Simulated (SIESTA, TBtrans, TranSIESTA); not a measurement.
# two Li(110) faces with their outer planes 2.6 Å apart: electron transport, first of a series, part 2 of 3

How does the conductance change along a series of junctions, the first being two Li(110) faces with their outer planes 2.6 Å apart? The current runs along the third cell vector; the first and last atoms are layers of the leads.

SIESTA 5.4.2, TranSIESTA 5.4.2 and TBtrans 5.4.2; PBE, numerical atomic orbitals (SZP), PseudoDojo norm-conserving files converted to PSML; Green functions with half-infinite leads (the session's first sound run).

So far. Step 2 (One principal layer of the lead): SIESTA lists orbital radii in bohr. The longest on the lead's atoms, 8.99 bohr, is 4.76 Å, so two such orbitals overlap up to 9.51 Å; the nearest atoms of layers two apart are 12.28 Å apart. The projectors of the pseudopotentials let the Hamiltonian reach a little farther than the overlap. Step 3 (The junction at zero bias, case gap 2.6 Å): The open region is not held to a fixed charge; it ends 2.8e-5 electron under neutrality, which is small.

### 4. T(E) at 0 V, case gap 2.6 Å

This step: PBE, numerical atomic orbitals (SZP), PseudoDojo norm-conserving files converted to PSML; open system by non-equilibrium Green functions (TBtrans 5.4.2).

With the Hamiltonian fixed, the transmission follows on an energy grid along the real axis; no further self-consistency is needed.

The input, TBT.fdf:

```
TS.Voltage 0 eV
%block TBT.k
  14 0 0 0.0
  0 18 0 0.0
  0 0 1 0.0
%endblock TBT.k
%block TBT.Contour.line
  from -1.02 eV to 1.02 eV
  delta 0.04 eV
  method mid-rule
%endblock TBT.Contour.line
TBT.T.Bulk true
TBT.DOS.Gf true
TBT.T.Eig 0
TBT.Elecs.Eta 0.0001 eV
%include DEV.fdf
```

The run is started by

```bash
OMP_NUM_THREADS=1 mpirun -n 4 tbtrans TBT.fdf > s0.tbt0.out
```

What it wrote:

```text
[set-up: chosen lines alone; mixer, timer, moment and ruler lines and repeats of a warning are left out throughout]
                           *  WELCOME TO TBtrans  *
reinit: Reading from file TBT.fdf
reinit: System Label: DEV
tbt: Number of transport k-points = 128
tbt: Electronic temperature (reference)             =  300.0000 K
tbt: No applied bias
tbt:           >> Electrodes <<
tbt: >> Left
tbt:   Chemical shift                               =    0.000000 eV
tbt:   Electronic temperature                       =  300.000000 K
tbt:   Electrode self-energy imaginary Eta          =  0.1000E-03 eV
tbt: >> Right
tbt:   Chemical shift                               =    0.000000 eV
tbt:   Electronic temperature                       =  300.000000 K
tbt:   Electrode self-energy imaginary Eta          =  0.1000E-03 eV
ts:              >> TBtrans contour <<
 Left principal cell is perfect!
 Right principal cell is perfect!
Region (4): [A]-device
  [ 5 -- 8 ]
  [ 1 -- 4 ]
  [ 5 -- 8 ]
  [ 9 -- 12 ]
  [ 5 -- 8 ]
Region (2): [TRI] device region
tbt: [memory] sum of electrode and sparse: 1.142 MB
tbt: Estimated file size of DEV.TBT.nc: 1.577 MB
[...]
Currents (ensure entire Fermi function window):
Left -> Right, V [V] / I [A]:  0.00000     V /  0.00000     A
Left -> Right, V [V] / P [W]:  0.00000     V /  0.00000     W
```

Run time: 4.3 s. Hardware: 4 MPI ranks of Arm Neoverse V1, shared host; peak memory 0.16 GiB.

This step gave:

* transmission at the Fermi level: 0.8491
* open channels of the lead: 0.8684
* conductance: 0.8469 G₀
* conductance per area: 7.84e14 S/m²
* thermopower: -1.827 μV/K

One spin. Table of transmission by energy, zero at the Fermi level:

```csv
energy (eV),transmission
-1.000,0.612
-0.920,0.631
-0.880,0.632
-0.800,0.655
-0.720,0.678
-0.640,0.680
-0.600,0.681
-0.520,0.681
-0.440,0.709
-0.360,0.745
-0.320,0.761
-0.240,0.793
-0.160,0.810
-0.120,0.816
-0.040,0.841
0.000,0.849
0.040,0.856
0.120,0.864
0.160,0.871
0.240,0.878
0.320,0.875
0.360,0.873
0.400,0.887
0.440,0.884
0.520,0.868
0.600,0.832
0.640,0.835
0.720,0.840
0.800,0.825
0.880,0.798
0.920,0.760
1.000,0.740
```

At the mean Fermi level; k in fractions of b1, b2. Transmission by k, the first 40 of 128 rows:

```csv
k1,k2,weight,t
-0.4286,-2.50e-17,0.007937,0.9929
-0.3571,-3.43e-17,0.007937,0.9976
-0.2857,-2.34e-17,0.007937,0.9996
-0.2143,-1.25e-17,0.007937,0.9994
-0.1429,-1.17e-17,0.007937,0.9938
-0.07143,-5.85e-18,0.007937,0.98
0,0,0.003968,0.9686
0.5,1.56e-17,0.003968,1.707
-0.4286,0.05556,0.007937,0.9789
-0.3571,0.05556,0.007937,0.9955
-0.2857,0.05556,0.007937,0.9985
-0.2143,0.05556,0.007937,1
-0.1429,0.05556,0.007937,0.9982
-0.07143,0.05556,0.007937,0.9904
0,0.05556,0.007937,0.9783
0.07143,0.05556,0.007937,0.9779
0.1429,0.05556,0.007937,0.9899
0.2143,0.05556,0.007937,0.9979
0.2857,0.05556,0.007937,1
0.3571,0.05556,0.007937,0.9987
0.4286,0.05556,0.007937,0.9957
0.5,0.05556,0.007937,0.9803
-0.4286,0.1111,0.007937,2.45e-9
-0.3571,0.1111,0.007937,0.9886
-0.2857,0.1111,0.007937,0.9963
-0.2143,0.1111,0.007937,0.999
-0.1429,0.1111,0.007937,0.9999
-0.07143,0.1111,0.007937,0.9976
0,0.1111,0.007937,0.9917
0.07143,0.1111,0.007937,0.9875
0.1429,0.1111,0.007937,0.9912
0.2143,0.1111,0.007937,0.9972
0.2857,0.1111,0.007937,0.9999
0.3571,0.1111,0.007937,0.9993
0.4286,0.1111,0.007937,0.9967
0.5,0.1111,0.007937,0.9898
-0.4286,0.1667,0.007937,0.9516
-0.3571,0.1667,0.007937,0.9371
-0.2857,0.1667,0.007937,0.9906
-0.2143,0.1667,0.007937,0.9964
```

Mulliken DOS an atom, one spin over height of the atomic layer and energy from the Fermi level.

Ten even steps from '0' (0.128 states/eV) to '9' (0.309 states/eV), each cell a mean:
```
2442
5665
5665
5665
4664
9999
7997
5775
4774
4664
4664
4664
3553
3663
3553
2442
0220
0220
0220
1331
0220
1331
```
Columns: height of the atomic layer (Å) from 10.9 to 18.4; rows upwards: energy from the Fermi level (eV) from -1 to 1.

One spin. Open channels of the lead against energy, zero at the Fermi level:

```csv
energy (eV),open channels of the lead
-1.000,0.630
-0.920,0.639
-0.800,0.662
-0.720,0.686
-0.600,0.686
-0.520,0.686
-0.440,0.718
-0.320,0.773
-0.240,0.813
-0.160,0.821
-0.040,0.861
0.000,0.868
0.040,0.869
0.160,0.884
0.240,0.892
0.320,0.900
0.440,0.908
0.520,0.908
0.600,0.853
0.720,0.861
0.800,0.845
0.920,0.773
1.000,0.750
```

One spin; device region. Density of states, device against energy, zero at the Fermi level; read off at these points:

energy (eV), density of states, device (states/eV) and a bar from the least value:
```
   -1.000       0.74 ######
   -0.960       0.70 #####
   -0.880       0.61 ##
   -0.840       0.73 ######
   -0.800       0.66 ###
   -0.720       0.67 ####
   -0.680       0.63 ###
   -0.640       0.61 ##
   -0.560       0.57 
   -0.520       0.56 
   -0.440       0.68 ####
   -0.400       0.79 ########
   -0.360       0.83 ##########
   -0.280       0.84 ##########
   -0.240       0.90 ############
   -0.200       0.83 ##########
   -0.120       0.85 ##########
   -0.080       0.80 ########
   -0.040       0.96 ##############
    0.000       0.93 #############
    0.040       0.89 ############
    0.080       0.86 ##########
    0.120       0.89 ############
    0.200       0.93 #############
    0.240       0.93 #############
    0.280       0.86 ###########
    0.360       1.04 #################
    0.400       1.08 ##################
    0.440       1.23 #######################
    0.520       1.42 ##############################
    0.560       0.89 ############
    0.640       0.92 #############
    0.680       0.95 ##############
    0.720       0.93 #############
    0.800       0.94 #############
    0.840       1.01 ################
    0.880       0.97 ##############
    0.960       0.74 ######
    1.000       0.72 #####
```

The conductance is 0.847 G0. By hand: With G0 = 2e²/h = 77.48 µS, G = 0.847 × 77.48 µS = 65.6 µS, a resistance of 15.2 kΩ a cell. Mott's formula S = −(π²k²T/3e) d ln T/dE has the factor 7.33 µV/K × eV at 300 K; T(−0.05 eV) = 0.8356 and T(+0.05 eV) = 0.8566 give a slope of 0.249 per eV and S ≈ -1.82 µV/K, against -1.83 from the full integral. Per area that is a resistance of 0.00128 Ω µm².

### 5. Self-consistent junction, 0 V, case gap 3.1 Å

This step: PBE, numerical atomic orbitals (SZP), PseudoDojo norm-conserving files converted to PSML; open system by non-equilibrium Green functions (TranSIESTA 5.4.2).

Changed here: gap 3.1 Å.

The input, DEV.fdf:

```
SystemLabel DEV
NumberOfAtoms 12
NumberOfSpecies 1
%block ChemicalSpeciesLabel
  1 3 Li
%endblock ChemicalSpeciesLabel
LatticeConstant 1.0 Ang
%block LatticeVectors
  3.440000 0.000000 0.000000
  1.720000 2.432447 0.000000
  0.000000 0.000000 29.856921
%endblock LatticeVectors
AtomicCoordinatesFormat Ang
%block AtomicCoordinatesAndAtomicSpecies
  0.000000 0.000000 1.216224 1
  1.720000 0.000000 3.648671 1
  0.000000 0.000000 6.081118 1
  1.720000 0.000000 8.513566 1
  0.000000 0.000000 10.946013 1
  1.720000 0.000000 13.378460 1
  0.000000 0.000000 16.478460 1
  1.720000 0.000000 18.910908 1
  0.000000 0.000000 21.343355 1
  1.720000 0.000000 23.775802 1
  0.000000 0.000000 26.208250 1
  1.720000 0.000000 28.640697 1
%endblock AtomicCoordinatesAndAtomicSpecies
XC.Functional GGA
XC.Authors PBE
PAO.BasisSize SZP
PAO.EnergyShift 0.01 Ry
PAO.SplitNorm 0.15
Mesh.Cutoff 300 Ry
ElectronicTemperature 300 K
Spin non-polarized
MaxSCFIterations 200
SCF.MustConverge true
SCF.DM.Tolerance 0.002
SCF.H.Tolerance 0.03 eV
TS.SCF.DM.Tolerance 0.0001
TS.SCF.H.Tolerance 2.205e-04 Ry
SCF.Mixer.Method Pulay
SCF.Mixer.Weight 0.05
SCF.Mixer.History 10
WriteMullikenPop 1
PAO.Polarization.NonPerturbative true
%block kgrid.MonkhorstPack
  8 0 0 0.0
  0 10 0 0.0
  0 0 2 0.0
%endblock kgrid.MonkhorstPack
%block TS.Elecs
  Left
  Right
%endblock TS.Elecs
%block TS.Elec.Left
  HS ELEC.TSHS
  chemical-potential Left
  semi-inf-direction -A3
  electrode-position 1
  bulk true
  Eta 0.0001 eV
  Out-of-core true
  tbt.Out-of-core false
%endblock TS.Elec.Left
%block TS.Elec.Right
  HS ELEC.TSHS
  chemical-potential Right
  semi-inf-direction +A3
  electrode-position end -1
  bulk true
  Eta 0.0001 eV
  Out-of-core true
  tbt.Out-of-core false
%endblock TS.Elec.Right
%block TS.ChemPots
  Left
  Right
%endblock TS.ChemPots
%block TS.ChemPot.Left
  mu V/2
  contour.eq
    begin
      C-Left
      T-Left
    end
%endblock TS.ChemPot.Left
%block TS.Contour.C-Left
  part circle
  from -70.0 eV + V/2 to -10 kT + V/2
  points 40
  method g-legendre
%endblock TS.Contour.C-Left
%block TS.Contour.T-Left
  part tail
  from prev to inf
  points 10
  method g-fermi
%endblock TS.Contour.T-Left
%block TS.ChemPot.Right
  mu -V/2
  contour.eq
    begin
      C-Right
      T-Right
    end
%endblock TS.ChemPot.Right
%block TS.Contour.C-Right
  part circle
  from -70.0 eV - V/2 to -10 kT - V/2
  points 40
  method g-legendre
%endblock TS.Contour.C-Right
%block TS.Contour.T-Right
  part tail
  from prev to inf
  points 10
  method g-fermi
%endblock TS.Contour.T-Right
TS.Elecs.Neglect.Principal true
TS.Contours.Eq.Pole 2.5 eV
%block TS.Contours.nEq
  neq
%endblock TS.Contours.nEq
%block TS.Contour.nEq.neq
  part line
  from -|V|/2 - 5 kT to |V|/2 + 5 kT
  delta 0.02 eV
  method mid-rule
%endblock TS.Contour.nEq.neq
Diag.ParallelOverK true
SaveElectrostaticPotential true
DM.UseSaveDM true
SolutionMethod transiesta
TS.Voltage 0 eV
TS.SCF.dQ.Converge false
TS.Contours.nEq.Eta 0.005 eV
```

The run is started by

```bash
OMP_NUM_THREADS=1 mpirun -n 4 siesta DEV.fdf > s1.scf0.out
```

What it wrote:

```text
[...]
initatomlists: Number of atoms, orbitals, and projectors:     12    60    96
siesta: k-grid: Number of k-points = 93
ts: Voltage                                         =    0.0000 Volts
Attempting to read DM, EDM from TSDE file... Failed...
Attempting to read DM from file... Failed...
InitMesh: MESH = 30 x 30 x 320 = 288000
[...]
iscf     Eharris(eV)        E_KS(eV)     FreeEng(eV)     dDmax    Ef(eV) dHmax(eV)
[...]
ts-scf:    7    -2473.766727    -2473.389861    -2473.389861  0.003195 -6.051727  0.477820
[...]
ts-scf:    9    -2473.255768    -2473.206721    -2473.206721  0.000385 -6.051727  0.002298
ts-q:    11.587    11.578     0.417    11.578     0.417 -0.724E-03
ts-scf:   10    -2473.208466    -2473.207590    -2473.207590  0.000008 -6.051727  0.000956
[...]
SCF Convergence by DM+H criterion
max |DM_out - DM_in|         :     0.0000078511
max |H_out - H_in|      (eV) :     0.0009557812
     Q(TS) - Q(dev)          :    -0.0007242922
SCF cycle converged after 10 iterations
Total charge                  [Q]  :     35.99928
Excess charge                [dQ]  : -7.24292E-04
siesta:         Total =   -2349.775103
siesta:         Fermi =      -6.051727
Job completed
```

Elapsed: 20 s, on 4 MPI ranks; peak memory 0.8 GiB.

The open region is not held to a fixed charge; it ends 7.2e-4 electron under neutrality, which is small.

### 6. Transmission at zero bias, case gap 3.1 Å

This step: PBE, numerical atomic orbitals (SZP), PseudoDojo norm-conserving files converted to PSML; open system by non-equilibrium Green functions (TBtrans 5.4.2).

TBT.fdf is that of step 4.

The run is started by

```bash
OMP_NUM_THREADS=1 mpirun -n 4 tbtrans TBT.fdf > s1.tbt0.out
```

What it wrote:

```text
[set-up: chosen lines alone; mixer, timer, moment and ruler lines and repeats of a warning are left out throughout]
                           *  WELCOME TO TBtrans  *
reinit: Reading from file TBT.fdf
reinit: System Label: DEV
tbt: Number of transport k-points = 128
tbt: Electronic temperature (reference)             =  300.0000 K
tbt: No applied bias
tbt:           >> Electrodes <<
tbt: >> Left
tbt:   Chemical shift                               =    0.000000 eV
tbt:   Electronic temperature                       =  300.000000 K
[...]
tbt:   Chemical shift                               =    0.000000 eV
tbt:   Electronic temperature                       =  300.000000 K
tbt:   Electrode self-energy imaginary Eta          =  0.1000E-03 eV
ts:              >> TBtrans contour <<
 Left principal cell is perfect!
 Right principal cell is perfect!
Region (4): [A]-device
  [ 5 -- 8 ]
  [ 1 -- 4 ]
  [ 5 -- 7 ]
  [ 9 -- 12 ]
  [ 6 -- 8 ]
Region (2): [TRI] device region
tbt: [memory] sum of electrode and sparse: 1.134 MB
tbt: Estimated file size of DEV.TBT.nc: 1.577 MB
[...]
Currents (ensure entire Fermi function window):
Left -> Right, V [V] / I [A]:  0.00000     V /  0.00000     A
Left -> Right, V [V] / P [W]:  0.00000     V /  0.00000     W
```

Wall time 4.3 s (4 MPI ranks); peak memory 0.17 GiB.

One spin. Table of transmission by energy, zero at the Fermi level:

```csv
energy (eV),transmission
-1.000,0.501
-0.920,0.525
-0.880,0.533
-0.800,0.551
-0.720,0.571
-0.640,0.585
-0.600,0.591
-0.520,0.600
-0.440,0.614
-0.360,0.632
-0.320,0.643
-0.240,0.665
-0.160,0.685
-0.120,0.693
-0.040,0.709
0.000,0.717
0.040,0.725
0.120,0.735
0.160,0.739
0.240,0.742
0.320,0.737
0.360,0.735
0.440,0.733
0.520,0.711
0.600,0.706
0.640,0.708
0.720,0.709
0.800,0.700
0.880,0.679
0.920,0.665
1.000,0.648
```

The conductance is 0.717 G0, 15 % under that of the case gap 2.6 Å. Per area that is a resistance of 0.00151 Ω µm², or 0.256 fΩ m² once the contact resistance of the lead's 0.8630 channels (thermal mean) is taken off.

### 7. Self-consistent junction, 0 V, case gap 3.6 Å

This step: PBE, numerical atomic orbitals (SZP), PseudoDojo norm-conserving files converted to PSML; open system by non-equilibrium Green functions (TranSIESTA 5.4.2).

Changed here: gap 3.6 Å.

DEV.fdf: that of step 5 with these lines changed.

```diff
@@ -10,3 +10,3 @@
   1.720000 2.432447 0.000000
-  0.000000 0.000000 29.856921
+  0.000000 0.000000 30.356921
 %endblock LatticeVectors
@@ -20,8 +20,8 @@
   1.720000 0.000000 13.378460 1
-  0.000000 0.000000 16.478460 1
-  1.720000 0.000000 18.910908 1
-  0.000000 0.000000 21.343355 1
-  1.720000 0.000000 23.775802 1
-  0.000000 0.000000 26.208250 1
-  1.720000 0.000000 28.640697 1
+  0.000000 0.000000 16.978460 1
+  1.720000 0.000000 19.410908 1
+  0.000000 0.000000 21.843355 1
+  1.720000 0.000000 24.275802 1
+  0.000000 0.000000 26.708250 1
+  1.720000 0.000000 29.140697 1
 %endblock AtomicCoordinatesAndAtomicSpecies
```

The run is started by

```bash
OMP_NUM_THREADS=1 mpirun -n 4 siesta DEV.fdf > s2.scf0.out
```

What it wrote:

```text
[...]
initatomlists: Number of atoms, orbitals, and projectors:     12    60    96
siesta: k-grid: Number of k-points = 93
ts: Voltage                                         =    0.0000 Volts
Attempting to read DM, EDM from TSDE file... Failed...
Attempting to read DM from file... Failed...
InitMesh: MESH = 30 x 30 x 320 = 288000
[...]
iscf     Eharris(eV)        E_KS(eV)     FreeEng(eV)     dDmax    Ef(eV) dHmax(eV)
[...]
ts-scf:    6    -2473.007427    -2473.031722    -2473.031722  0.000214 -6.037472  0.101470
[...]
mix: Pulay -- inversion failed, > SVD [rank/size] 5 / 7
ts-q:    11.591    11.578     0.415    11.578     0.415  0.519E-03
ts-scf:    9    -2473.072750    -2473.072416    -2473.072416  0.000004 -6.037472  0.000912
[...]
SCF Convergence by DM+H criterion
max |DM_out - DM_in|         :     0.0000041541
max |H_out - H_in|      (eV) :     0.0009121587
     Q(TS) - Q(dev)          :     0.0005193467
SCF cycle converged after 9 iterations
Total charge                  [Q]  :     36.00052
Excess charge                [dQ]  :  5.19347E-04
siesta:         Total =   -2349.647677
siesta:         Fermi =      -6.037472
Job completed
```

The job ended after 22 s (4 MPI ranks; peak memory 0.8 GiB).

The open region is not held to a fixed charge; it ends 5.2e-4 electron over neutrality, which is small.

### 8. Transmission at zero bias, case gap 3.6 Å

This step: PBE, numerical atomic orbitals (SZP), PseudoDojo norm-conserving files converted to PSML; open system by non-equilibrium Green functions (TBtrans 5.4.2).

TBT.fdf is that of step 6.

The run is started by

```bash
OMP_NUM_THREADS=1 mpirun -n 4 tbtrans TBT.fdf > s2.tbt0.out
```

What it wrote:

```text
[set-up: chosen lines alone; mixer, timer, moment and ruler lines and repeats of a warning are left out throughout]
                           *  WELCOME TO TBtrans  *
reinit: Reading from file TBT.fdf
reinit: System Label: DEV
tbt: Number of transport k-points = 128
tbt: Electronic temperature (reference)             =  300.0000 K
tbt: No applied bias
tbt:           >> Electrodes <<
tbt: >> Left
tbt:   Chemical shift                               =    0.000000 eV
tbt:   Electronic temperature                       =  300.000000 K
[...]
tbt:   Chemical shift                               =    0.000000 eV
tbt:   Electronic temperature                       =  300.000000 K
tbt:   Electrode self-energy imaginary Eta          =  0.1000E-03 eV
ts:              >> TBtrans contour <<
 Left principal cell is perfect!
 Right principal cell is perfect!
Region (4): [A]-device
  [ 5 -- 8 ]
  [ 1 -- 4 ]
  [ 5 -- 7 ]
  [ 9 -- 12 ]
  [ 6 -- 8 ]
Region (2): [TRI] device region
tbt: [memory] sum of electrode and sparse: 1.112 MB
tbt: Estimated file size of DEV.TBT.nc: 1.577 MB
[...]
Currents (ensure entire Fermi function window):
Left -> Right, V [V] / I [A]:  0.00000     V /  0.00000     A
Left -> Right, V [V] / P [W]:  0.00000     V /  0.00000     W
```

It took 4.3 s on 4 MPI ranks; peak memory 0.18 GiB.

One spin. The transmission by energy, zero at the Fermi level:

```csv
energy (eV),transmission
-1.000,0.365
-0.920,0.384
-0.800,0.409
-0.720,0.426
-0.600,0.448
-0.520,0.461
-0.440,0.475
-0.320,0.499
-0.240,0.516
-0.160,0.531
-0.040,0.552
0.000,0.558
0.040,0.564
0.160,0.576
0.240,0.579
0.320,0.578
0.440,0.576
0.520,0.562
0.600,0.563
0.720,0.567
0.800,0.562
0.920,0.543
1.000,0.532
```

The conductance is 0.558 G0, 0.66 times that of the case gap 2.6 Å. By hand: Mott's formula S = −(π²k²T/3e) d ln T/dE has the factor 7.33 µV/K × eV at 300 K; T(−0.05 eV) = 0.5501 and T(+0.05 eV) = 0.5648 give a slope of 0.265 per eV and S ≈ -1.94 µV/K, against -1.91 from the full integral. Per area that is a resistance of 0.00194 Ω µm², or 0.686 fΩ m² once the contact resistance of the lead's 0.8630 channels (thermal mean) is taken off.

### 9. The junction at zero bias, case gap 4.1 Å

This step: PBE, numerical atomic orbitals (SZP), PseudoDojo norm-conserving files converted to PSML; open system by non-equilibrium Green functions (TranSIESTA 5.4.2).

Changed here: gap 4.1 Å.

DEV.fdf: that of step 7 with these lines changed.

```diff
@@ -10,3 +10,3 @@
   1.720000 2.432447 0.000000
-  0.000000 0.000000 30.356921
+  0.000000 0.000000 30.856921
 %endblock LatticeVectors
@@ -20,8 +20,8 @@
   1.720000 0.000000 13.378460 1
-  0.000000 0.000000 16.978460 1
-  1.720000 0.000000 19.410908 1
-  0.000000 0.000000 21.843355 1
-  1.720000 0.000000 24.275802 1
-  0.000000 0.000000 26.708250 1
-  1.720000 0.000000 29.140697 1
+  0.000000 0.000000 17.478460 1
+  1.720000 0.000000 19.910908 1
+  0.000000 0.000000 22.343355 1
+  1.720000 0.000000 24.775802 1
+  0.000000 0.000000 27.208250 1
+  1.720000 0.000000 29.640697 1
 %endblock AtomicCoordinatesAndAtomicSpecies
```

The run is started by

```bash
OMP_NUM_THREADS=1 mpirun -n 4 siesta DEV.fdf > s3.scf0.out
```

What it wrote:

```text
[...]
initatomlists: Number of atoms, orbitals, and projectors:     12    60    96
siesta: k-grid: Number of k-points = 93
ts: Voltage                                         =    0.0000 Volts
Attempting to read DM, EDM from TSDE file... Failed...
Attempting to read DM from file... Failed...
InitMesh: MESH = 30 x 30 x 324 = 291600
[...]
iscf     Eharris(eV)        E_KS(eV)     FreeEng(eV)     dDmax    Ef(eV) dHmax(eV)
[...]
ts-scf:    7    -2473.406435    -2473.075001    -2473.075001  0.002636 -6.029329  0.373928
[...]
ts-scf:    9    -2472.931094    -2472.945831    -2472.945831  0.000116 -6.029329  0.016135
ts-q:    11.592    11.578     0.415    11.578     0.415  0.928E-03
ts-scf:   10    -2472.935340    -2472.940638    -2472.940638  0.000040 -6.029329  0.002404
[...]
SCF Convergence by DM+H criterion
max |DM_out - DM_in|         :     0.0000400104
max |H_out - H_in|      (eV) :     0.0024043358
     Q(TS) - Q(dev)          :     0.0009278262
SCF cycle converged after 10 iterations
Total charge                  [Q]  :     36.00093
Excess charge                [dQ]  :  9.27826E-04
siesta:         Total =   -2349.528187
siesta:         Fermi =      -6.029329
Job completed
```

The job ended after 20 s (4 MPI ranks; peak memory 0.79 GiB).

The open region is not held to a fixed charge; it ends 9.3e-4 electron over neutrality, which is small.

(Part 2 of 3 ends here.)

[Logs are printed without paths, hosts, clocks, repeated set-up lines and the standing remarks that a program may print on its own settings, such as how far it seeks lower states.]

[Hosts, paths, dates, database ids (printed as entryN), source tags and the programs' standing remarks are cut or masked in the printed files.]

[The hand estimate by Mott's formula is printed only where it lies within 25 % of the full integral.]
